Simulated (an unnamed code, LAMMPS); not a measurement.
# Which site? a vacancy of O in amorphous 52In2O3-48Li2O (mol %) (125 atoms), part 2 of 4

Aim: make a vacancy of O at several sites of amorphous 52In2O3-48Li2O (mol %) (125 atoms), relax each, and compare their energies.

unnamed code; Kohn-Sham DFT, PBE, PAW (set soft_2), plane waves.

The cell: 32 In, 30 Li and 63 O. The quench rate of 300 K/ps far exceeds what a furnace or splat quench reaches. The network of bonds at the start is that of the classical potential that made the cell. The Brillouin zone is sampled at Γ only, in a cell whose shortest periodic width is 11 Å.

So far. Step 2 (Single point at the start): The r.m.s. force at the start is 0.41 eV/Å. Step 3 (Relaxation): The relaxation converged after 19 steps, 4.16 eV below its start, with a largest force component of 0.019 eV/Å.

### Step 4. Single point at the relaxed geometry

The electronic structure is read at the final geometry, in a run of its own.

input.yaml reads:

```yaml
crystal:
  lattice:
    - [11.46737, 0.0, 0.0]
    - [0.0, 11.46737, 0.0]
    - [0.0, 0.0, 11.46737]
  atoms:
    - { symbol: In, position: [0.97732, 0.88344, 0.25066] }
    - { symbol: In, position: [0.86126, 0.26678, 0.96898] }
    - { symbol: In, position: [0.65638, 0.05212, 0.58974] }
    - { symbol: In, position: [0.60071, 0.2539, 0.40663] }
    - { symbol: In, position: [0.50385, 0.68046, 0.14984] }
    - { symbol: In, position: [0.10125, 0.02442, 0.55461] }
    [... 113 atom lines left out ...]
    - { symbol: O, position: [0.02106, 0.37974, 0.96304] }
    - { symbol: O, position: [0.10126, 0.15496, 0.14553] }
    - { symbol: O, position: [0.98284, 0.27267, 0.37879] }
    - { symbol: O, position: [0.7328, 0.3823, 0.35444] }
    - { symbol: O, position: [0.78911, 0.91179, 0.64295] }
    - { symbol: O, position: [0.3188, 0.41399, 0.03984] }
kpoints:
  mp_grid: { grid: [1, 1, 1] }
hamiltonian:
  xc: pbe
scf:
  occupations: { method: fermi_dirac, width: 0.025 }
output:
  forces: true
  stress: true
  populations: true
  dos:
    method: { smearing: { sigma: 0.08 } }
    de: 0.1
    projected: { site_lists: { In: [In], Li: [Li], O: [O] } }
  eigenvalues: true
  write_density: true
  write_potential: true
  volumetric_format: npy
  elf: true
```

Run with:

```sh
$ dft run input.yaml --threads 4 --pin off --max-ram 8192MiB --backend cpu --events-out ev --progress --plain --runs-dir out
```

Numbers of over 12 decimals in the logs are rounded to 6 here.

Output:

```text
[...]
Crystal: 125 atoms, lattice volume = 1507.966 Å³
Basis set: ecut = 420 eV, 29423 PW (Γ), exchange–correlation on 160×160×160 points (8 copies of the dense FFT grid, shifted against one another)
Bands: 567, of which v1, the nominal top of the filled ones, is band 442 counted from 1 (441 counted from 0)
Symmetry: 1 space group operations
[...]
k-points: 1
[...]
SCF iter   1: F=—  HF=-221061.292628 eV  |F-HF|=—  |Δ(HF+E_count)|=         —  Δρ=2.35e-3  dr2=1.27e-1  ethr=1.77e-3  ⟨swp⟩=6.0  Hψ=2416  notcnv=0  defer=38
[...]
SCF iter  10: F=-221061.273942 eV  HF=-221061.273942 eV  |F-HF|=7.97e-9  |Δ(HF+E_count)|=   1.52e-8  Δρ=1.54e-6  dr2=3.71e-8  ethr=1.13e-11  ⟨swp⟩=14.0  Hψ=4092  notcnv=0
SCF 1 converged in 10 iterations: F = -221061.273942 eV  dr2 = 3.71e-8
[...]
SCF converged after 10 iterations
Free energy (F): -221061.273942 eV
[...]
Internal energy: -221061.273942 eV  (E = F + TS)
E sigma→0 (E₀):  -221061.273942 eV
Fermi energy:    7.218819 eV
[...]
--- Forces (eV/Å), atoms counted from 1 ---
  atom   1  In     0.00166020     0.00505998     0.00288844
  atom   2  In    -0.00218969     0.01105944    -0.00796037
  atom   3  In    -0.00528680    -0.00175784     0.00758858
  atom   4  In    -0.00559130     0.00496077    -0.00504534
  atom   5  In    -0.00954313    -0.00082176    -0.00024644
  atom   6  In    -0.00137397    -0.00331514    -0.00897864
  atom   7  In    -0.00191320    -0.00791562    -0.00793001
  atom   8  In     0.00277304    -0.00141514     0.00366088
  atom   9  In     0.00573405     0.00454105     0.00536507
  atom  10  In    -0.00339074     0.00482163     0.00258143
  atom  11  In     0.00074755    -0.00395966     0.00048406
  atom  12  In    -0.01693341     0.00277673    -0.00885919
  atom  13  In     0.00658243     0.00632444    -0.00221477
  atom  14  In    -0.00534390     0.00270459     0.00144237
[...]
atom 124  O      0.00835376     0.00502806    -0.00035779
  atom 125  O      0.00111621    -0.00206946     0.00024699
  max |Σ_I F_I| component: 1.05e-4 eV/Å
--- Stress (GPa, compression-positive) ---
        1.416198      -0.896538       0.923728
       -0.896539       1.134321       0.136055
        0.923730       0.136057      -0.036936
  P = ⅓ Tr σ = 0.8379 GPa (8.379 kbar)
--- Band table (eV) ---
[...]
--- Löwdin populations: 125 sites ---
  site symbol       q [e]
     0     In     11.9955
     1     In     11.9475
     2     In     11.9474
[...]
124      O      6.7879
  spilling = 0.004670 (of n_electrons = 884.000000)
```

Wall time 24 s (4 threads of Intel Xeon Platinum 8375C at 2.90GHz (Ice Lake), shared host); peak memory 2.7 GiB; 92 s of CPU time.

Read from the output:

- free energy: -221061.2739 eV
- free energy per atom: -1768.4902 eV/atom
- SCF cycles: 10
- pressure: 0.8379 GPa
- r.m.s. force component: 0.00505 eV/Å
- longest force: 0.02248 eV/Å
- Fermi energy: 7.219 eV
- gap (highest filled to lowest empty level): 1.067 eV
- spilling of the projection: 0.00467

Löwdin charges by element and coordination (they lack the spilled electrons, 0.033 e an atom on average):

```
element  coordination  atoms  mean charge (e)  spread   least    most
     In           all     32             1.06  0.0337    1.00    1.13
     In             5     15             1.06  0.0381    1.00    1.13
     In             6     16             1.06  0.0297    1.01    1.13
     In             7      1             1.08       0    1.08    1.08
     Li           all     30            0.795  0.0081   0.774   0.813
     Li             3      6            0.802  0.0073   0.793   0.813
     Li             4     20            0.794  0.0077   0.774   0.807
     Li             5      4            0.791  0.0054   0.788   0.801
      O           all     63           -0.853  0.0771   -1.09  -0.721
      O             4     27           -0.815  0.0534  -0.936  -0.721
      O             5     30           -0.880  0.0867   -1.09  -0.750
      O             6      6           -0.884  0.0289  -0.925  -0.844
```

Density of states as counts of states in windows of 1 eV (from the Fermi level), total and the larger projections:

```
from (eV)  to (eV)  total    O p  In p  In s   O s   In d
      -18      -17   66.8    0.2   6.9   2.3  49.8    5.9
      -17      -16   49.4    0.1   4.6   0.6  38.7    4.2
      -16      -15    3.7    0.0   0.2   0.1   3.0    0.3
      -15      -14    0.0    0.0   0.0   0.0   0.0    0.0
      -14      -13  159.8    2.8   0.4   0.2   1.0  155.3
      -13      -12  151.9    1.9   1.0   0.3   6.9  141.7
      -12      -11    8.3    0.2   0.1   0.0   1.2    6.7
      -11       -7    0.0    0.0   0.0   0.0   0.0    0.0
       -7       -6    5.1    3.0   0.2   1.7   0.1    0.1
       -6       -5   34.6   21.1   1.6   9.9   1.1    0.5
       -5       -4   33.8   22.4   3.7   5.4   1.4    0.4
       -4       -3   59.8   46.2   9.1   1.3   1.1    0.7
       -3       -2   82.0   70.3   6.3   0.6   1.0    1.0
       -2       -1  119.0  110.9   2.7   0.4   0.6    1.7
       -1        0   43.7   41.7   0.4   0.1   0.1    0.7
        0        1    2.0    0.4   0.1   0.6   0.5    0.0
        1        2    0.0    0.0   0.0   0.0   0.0    0.0
        2        3   10.9    3.7   1.6   3.2   1.5    0.0
        3        4   19.0    6.1   3.3   6.5   1.8    0.1
        4        5   24.6    7.2   4.1  10.1   1.6    0.0
```

The curve was stored every 0.10 eV, coarse against its broadening of 0.08 eV, so these counts are rough.

Between -26 and -18 eV lie 6 more states.

The stored curve holds about 824 of the 884 electrons; the rest, give or take the few that broadening carries across the Fermi level, lie in deeper levels below its range.

The levels nearest the highest filled one (over half full), pooled over k-points and spins:

```
level less the highest filled one (eV)  occupation
                                -0.169           2
                                -0.152           2
                                -0.111           2
                                -0.103           2
                                -0.061           2
                                     0           2
                                  1.07           0
                                  2.80           0
                                  3.03           0
                                  3.09           0
                                  3.15           0
                                  3.39           0
```

Electrostatic potential energy in the ac plane at fractional y = 0.127, with atoms of In and Li and O within 0.2 Å of it. With pseudopotentials it is smooth inside the atoms' cores, unlike the true potential.

Ten even steps from '0' (-31 eV) to '9' (12 eV), each cell a mean:
```
99999999962258987557895238999999
89888899963368999999999999999855
38766789987789988999999999999400
58755689999999999999999999999611
99877899999999999999997569999988
99999999999999999999971006999999
99999999999997779999982027999999
99999999999986468999888889999999
79999999999987789998667899999843
38888999999999999987445799999400
68888899998789999987656899999733
99888757884468999998888999998999
99999756885469999999984248963479
99888889998887459999970006852369
98744579999982006999995248976689
97300158999995238999999999999999
97300158999989999999999999999999
98643578998768999999999878999999
99888899998778999999997335899888
88424899999889999999996325898535
78202899999547986557898778997303
89757999999546861002689999998656
99999999999989840000585348999889
99999999987789851002671005999999
```
Columns run along a (11.5 Å; values clipped at the 3rd and 97th percentile), rows up along c (11.5 Å). Atoms in or near the plane, at fractional coordinates: In at (0.55, 0.05), Li at (0.34, 0.95), Li at (0.89, 0.44), Li at (0.75, 0.20), Li at (0.94, 0.15), O at (0.73, 0.01), O at (0.96, 0.88), O at (0.73, 0.43), O at (0.96, 0.59), O at (0.73, 0.75).

Valence density in the ac plane at fractional y = 0.127, with atoms of In and Li and O within 0.2 Å of it. It is the smooth field of the valence electrons, not physical close to the nuclei.

Values in units of 1e0 e/Å³, 13 rows by 16 columns, each cell a mean:
```
0.3 0.1 0.2 0.2 0.4 3.6 0.4 0.3 0.4 0.3 0.3 1.6 1.1 0.1 0.3 0.8
1.3 0.4 0.5 0.3 0.1 0.2 0.1 0.6 0.5 0.1 0.1 0.1 0.1 0.1 1.1 4.8
0.3 0.2 0.3 0.1 0.1 0.0 0.0 0.1 0.1 0.1 0.3 2.2 1.2 0.2 0.3 0.7
0.1 0.1 0.2 0.5 0.2 0.0 0.1 0.3 0.1 0.1 0.5 3.7 2.0 0.2 0.1 0.1
0.6 0.1 0.2 0.3 0.1 0.0 0.1 0.4 0.1 0.2 0.4 0.4 0.2 0.1 0.6 2.1
1.1 0.2 0.3 0.3 0.1 0.1 0.0 0.0 0.1 0.3 0.7 0.3 0.1 0.1 0.9 3.9
0.2 0.2 0.7 1.5 0.4 1.6 0.3 0.2 0.1 0.1 0.3 1.4 0.8 0.2 0.9 0.3
0.1 0.3 0.5 0.5 0.1 0.1 1.2 3.0 0.5 0.1 0.5 4.1 2.3 0.5 2.5 0.2
0.2 2.0 2.9 0.4 0.0 0.1 0.9 2.2 0.4 0.1 0.1 0.4 0.2 0.0 0.0 0.1
0.1 0.8 1.1 0.2 0.0 0.1 0.2 0.1 0.1 0.1 0.1 0.2 0.3 0.0 0.0 0.0
0.4 2.1 1.2 0.1 0.1 0.4 0.5 0.1 0.1 0.2 0.1 1.4 2.3 0.1 0.7 1.9
0.4 2.1 1.1 0.1 0.1 1.1 1.6 0.5 2.7 2.3 0.3 0.3 0.3 0.1 0.7 1.9
0.1 0.1 0.1 0.1 0.1 0.3 0.3 0.5 5.2 4.4 0.7 3.9 2.6 0.2 0.0 0.0
```
Columns run along a (11.5 Å), rows up along c (11.5 Å). Atoms in or near the plane, at fractional coordinates: In at (0.55, 0.05), Li at (0.34, 0.95), Li at (0.89, 0.44), Li at (0.75, 0.20), Li at (0.94, 0.15), O at (0.73, 0.01), O at (0.96, 0.88), O at (0.73, 0.43), O at (0.96, 0.59), O at (0.73, 0.75).

The highest filled and lowest empty levels differ by 1.07 eV (at Γ alone); a semilocal functional tends to put such gaps too low. In a disordered cell it changes from sample to sample, and tail or defect levels can set it. Mean Löwdin charges: In +1.06, Li +0.80, O -0.85 e (they miss 0.47 % of the electrons, so they add up to more than the cell's charge).

### Step 5. Vacancy of O, site O72

The site has 4 bonded neighbours (Li2In2) at 1.99 Å on average, by cutoffs that count no bonds between two metal atoms or like ions. The change is made in the relaxed cell and the atoms are relaxed again.

input.yaml reads:

```yaml
crystal:
  lattice:
    - [11.46737, 0.0, 0.0]
    - [0.0, 11.46737, 0.0]
    - [0.0, 0.0, 11.46737]
  atoms:
    [... atom lines 1 to 68 left out ...]
    - { symbol: O, position: [0.41975, 0.72612, 0.99141] }
    - { symbol: O, position: [0.26477, 0.31176, 0.25724] }
    - { symbol: O, position: [0.11241, 0.34949, 0.70617] }
    - { symbol: O, position: [0.01236, 0.90209, 0.80956] }
    - { symbol: O, position: [0.58015, 0.24044, 0.59897] }
    - { symbol: O, position: [0.18259, 0.42762, 0.47275] }
    - { symbol: O, position: [0.73167, 0.1284, 0.00987] }
    [... atom lines 76 to 124 left out ...]
kpoints:
  mp_grid: { grid: [1, 1, 1] }
hamiltonian:
  xc: pbe
scf:
  occupations: { method: fermi_dirac, width: 0.025 }
output:
  forces: true
  eigenvalues: true
relax:
  f_tol: 0.05
  max_steps: 90
```

Output:

```text
[...]
Crystal: 124 atoms, lattice volume = 1507.966 Å³
Basis set: ecut = 420 eV, 29423 PW (Γ), exchange–correlation on 160×160×160 points (8 copies of the dense FFT grid, shifted against one another)
Bands: 563, of which v1, the nominal top of the filled ones, is band 439 counted from 1 (438 counted from 0)
Symmetry: 1 space group operations
[...]
k-points: 1
[...]
SCF iter   1: F=—  HF=-220493.189645 eV  |F-HF|=—  |Δ(HF+E_count)|=         —  Δρ=2.71e-3  dr2=2.06e-1  ethr=1.77e-3  ⟨swp⟩=6.0  Hψ=2397  notcnv=0  defer=39
[...]
SCF iter   6: F=-220493.157202 eV  HF=-220493.157206 eV  |F-HF|=4.31e-6  |Δ(HF+E_count)|=   2.30e-6  Δρ=5.60e-5  dr2=4.47e-5  ethr=7.12e-9  ⟨swp⟩=10.0  Hψ=2988  notcnv=0
SCF 1 converged in 6 iterations: F = -220493.157202 eV  dr2 = 4.47e-5
[...]
relax step   1: F+E_penalty+E_count = -220493.15720150 eV  Δ(F+E_penalty+E_count) = +0.000e0 eV  max|allowed force component| = 9.666e-1 eV/Å  Δτ_max = 0.0000 Å  (6 SCF iters, dr2 threshold 6.25e-5 eV, accepted)
[...]
relax step   2: F+E_penalty+E_count = -220493.49849977 eV  Δ(F+E_penalty+E_count) = -3.413e-1 eV  max|allowed force component| = 5.319e-1 eV/Å  Δτ_max = 0.1455 Å  (7 SCF iters, dr2 threshold 5.84e-5 eV, accepted)
[...]
relax step   3: F+E_penalty+E_count = -220493.67402615 eV  Δ(F+E_penalty+E_count) = -1.755e-1 eV  max|allowed force component| = 1.799e-1 eV/Å  Δτ_max = 0.1966 Å  (8 SCF iters, dr2 threshold 1.77e-5 eV, accepted)
relax step   4: F+E_penalty+E_count = -220493.69650534 eV  Δ(F+E_penalty+E_count) = -2.248e-2 eV  max|allowed force component| = 3.441e-1 eV/Å  Δτ_max = 0.2000 Å  (9 SCF iters, dr2 threshold 3.70e-6 eV, accepted)
relax step   5: F+E_penalty+E_count = -220493.78781048 eV  Δ(F+E_penalty+E_count) = -9.131e-2 eV  max|allowed force component| = 1.996e-1 eV/Å  Δτ_max = 0.0826 Å  (7 SCF iters, dr2 threshold 1.35e-5 eV, accepted)
relax step   6: F+E_penalty+E_count = -220493.87067205 eV  Δ(F+E_penalty+E_count) = -8.286e-2 eV  max|allowed force component| = 1.737e-1 eV/Å  Δτ_max = 0.2000 Å  (8 SCF iters, dr2 threshold 1.34e-5 eV, accepted)
relax step   7: F+E_penalty+E_count = -220493.94137439 eV  Δ(F+E_penalty+E_count) = -7.070e-2 eV  max|allowed force component| = 1.648e-1 eV/Å  Δτ_max = 0.1962 Å  (8 SCF iters, dr2 threshold 1.01e-5 eV, accepted)
relax step   8: F+E_penalty+E_count = -220493.93776803 eV  Δ(F+E_penalty+E_count) = +3.606e-3 eV  max|allowed force component| = 3.527e-1 eV/Å  Δτ_max = 0.2000 Å  (8 SCF iters, dr2 threshold 2.06e-5 eV, rejected (line search))
[...]
relax step   9: F+E_penalty+E_count = -220494.00377599 eV  Δ(F+E_penalty+E_count) = -6.240e-2 eV  max|allowed force component| = 4.039e-2 eV/Å  Δτ_max = 0.0970 Å  (11 SCF iters, accepted)
SCF converged after 11 iterations
Free energy (F): -220494.003776 eV
[...]
Internal energy: -220494.003776 eV  (E = F + TS)
E sigma→0 (E₀):  -220494.003776 eV
Fermi energy:    8.324391 eV
[...]
--- Forces (eV/Å), atoms counted from 1 ---
  atom   1  In    -0.00731779     0.00305325    -0.01282189
  atom   2  In     0.02971660    -0.01383543    -0.03289388
  atom   3  In     0.00770855    -0.01074867     0.01921327
  atom   4  In    -0.01999353    -0.00513235    -0.01327823
  atom   5  In    -0.01591767     0.01194959    -0.00239817
  atom   6  In    -0.00906961     0.01310790     0.01927616
  atom   7  In     0.00275747    -0.01519116    -0.01179721
  atom   8  In     0.02873289    -0.00715926     0.00930223
  atom   9  In    -0.00348685    -0.02774205     0.01821568
  atom  10  In    -0.00785347    -0.00151709    -0.00803975
  atom  11  In     0.02815149    -0.00832431     0.00761267
  atom  12  In    -0.01913072     0.00517191    -0.02642038
  atom  13  In     0.00099300     0.01557843    -0.00658954
  atom  14  In     0.00167239     0.00099680     0.00113614
[...]
atom 123  O     -0.00411276    -0.00602326     0.00212772
  atom 124  O     -0.00256988    -0.00962195     0.01408678
  max |Σ_I F_I| component: 1.30e-4 eV/Å
--- Band table (eV) ---
[...]
--- Relaxed structure (9 steps of the walk, 8 accepted, 0 SCFs on fresh bases) ---
  F+E_penalty+E_count = -220494.00377599 eV   max|allowed force component| = 4.039e-2 eV/Å
  atoms:
    - { symbol: In, position: [0.974310, 0.884542, 0.247726] }
    - { symbol: In, position: [0.860573, 0.261283, 0.971909] }
    - { symbol: In, position: [0.652557, 0.052991, 0.586791] }
    - { symbol: In, position: [0.602530, 0.254312, 0.404815] }
[...]
- { symbol: O, position: [0.320900, 0.383517, 0.041595] }
```

Run time: 2.6 min. Hardware: 4 threads; peak memory 2.7 GiB; 9.8 min of CPU time.

The relaxation converged after 9 steps, 0.847 eV below its start, with a largest force component of 0.040 eV/Å.

The surroundings of the place of the removed atom, after relaxation: 15 atoms, nearest first, with positions taken from that point. Atoms keep their numbers of the cell before the removal, where the removed atom was number 72.

```
atom      x      y      z  distance (Å)  bonds
Li61   0.09   1.99  -0.08          2.00      4
 In6  -1.31  -0.43  -1.72          2.21      4
In31  -1.06  -0.21   2.05          2.31      4
Li57   1.82  -1.20   0.97          2.38      3
O106   0.07   1.56   1.85          2.42      5
 O80  -0.11   1.30  -2.09          2.46      6
Li51   1.57   0.48  -2.30          2.83      3
O117   1.06  -2.65   0.09          2.86      5
 O98   0.72  -1.18   2.58          2.93      5
Li49  -0.82  -2.86  -0.06          2.97      4
 O73  -2.16  -1.75   1.15          3.01      5
Li59   2.75   1.42  -0.20          3.10      4
O107  -2.80   0.97  -1.06          3.14      4
 O81   3.11  -0.41  -0.26          3.15      5
Li41   1.42   0.70   2.82          3.23      4
```

The column of bonds counts only the pairs O-In within 2.77 Å, O-Li within 2.58 Å, In-In within 2.90 Å; other neighbours, such as metal atoms beside each other in a compound, aren't counted, and periodic images can show an atom twice.

The largest move is 0.71 Å, by O106.

[end of part 2 of 4]

[Logs are printed without paths, hosts, clocks, repeated set-up lines and the standing remarks that a program may print on its own settings, such as how far it seeks lower states.]

[Hosts, paths, dates, database ids (printed as entryN), source tags and the programs' standing remarks are cut or masked in the printed files.]
